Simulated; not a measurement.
# 1T-SiSSe under Y2COS MXene, AB: dipole of the cell against applied field, fitted and tested on a withheld row

System: 1T-SiSSe under Y2COS MXene, AB, 1 Se, 1 Si, 2 S, 2 Y, 1 C and 1 O in the cell. Cell as run: a = 3.514, b = 3.514, c = 28.924 Å, angles 90.0, 90.0, 120.0°, 8 atoms. From the study “Stack of 1T-SiSSe under Y2COS MXene, shifted by a third of the diagonal in a perpendicular field”.

Method: plane-wave DFT, PBE-D3(BJ), built-in PAW; response to a field along the normal, atoms held. The program's warnings: vacuum below Fermi and xc potential rough in thin density. There is no gap over 0.03 eV, with or without the field. The main runs have no spin polarisation; a magnetic state could lie lower and would change these results. Spin-orbit coupling is left out.

Results; the value marked ? is withheld:

```tsv
applied field (V/Å)	dipole of the cell (e·Å)
-0.2	-0.1394
-0.1	-0.0668
0	0.0058
0.1	?
0.2	0.1508
0.35	0.2595
```

**Question.** What dipole of the cell should the row at applied field = 0.1 V/Å hold? Fit a suitable law to the other rows.

**Law.** In a weak field the induced dipole is proportional to the field, so the points should lie on a straight line whose intercept is the permanent dipole. In symbols, p = c0 + c1 F, with dipole of the cell in e·Å.

**Fit.** Least squares on 5 rows: the means are 0.05 for F and 0.04198 for the value; the sums about the means are Sxx = 0.2 and Sxy = 0.14505. So c1 = Sxy/Sxx = 0.72525 and c0 = 0.04198 − c1 × 0.05 = 0.0057175.

```tsv
applied field (V/Å)	computed	fit	computed − fit
-0.2	-0.1394	-0.13933	-0.00007
-0.1	-0.0668	-0.06681	0.00001
0	0.0058	0.00572	0.00008
0.2	0.1508	0.15077	0.00003
0.35	0.2595	0.25955	-0.00005
```

The slope, 0.725 e Å²/V, is the response of the cell; times 14.40 eV Å it is a polarisability volume α of 10.4 Å³. Over the cell's area of 10.69 Å², 4πα/A = 12.3 Å, which in a slab model is d (1 − 1/ε).

**Prediction.** At applied field = 0.1 V/Å the law predicts 0.07824 e·Å. The computed value is 0.0783 e·Å, within one unit of its last digit of the prediction. The row lies between fitted rows, so this is an interpolation. The miss is of the size of the rounding of the printed values.

Wall times in the study that this comes from, which may hold more runs than are used here (PBE-D3(BJ), Y2SiCSeS2O, 8 atoms, k-mesh 18×18×1, cutoff 420 eV), all on 4 threads of Arm Neoverse V1, shared host:

| run | runs | wall time |
| --- | --- | --- |
| SCF, bands and DOS | 2 | 43 to 57 s each |
| SCF and bands | 4 | 42 to 43 s each |

[Logs are printed without paths, hosts, clocks, repeated set-up lines and the standing remarks that a program may print on its own settings, such as how far it seeks lower states.]

[Hosts, paths, dates, database ids (printed as entryN), source tags and the programs' standing remarks are cut or masked in the printed files.]

[Maps of the electrostatic potential energy from the program leave out the sawtooth potential of an applied field or a dipole correction, so their vacuum need not be flat; planar profiles and work functions include it.]
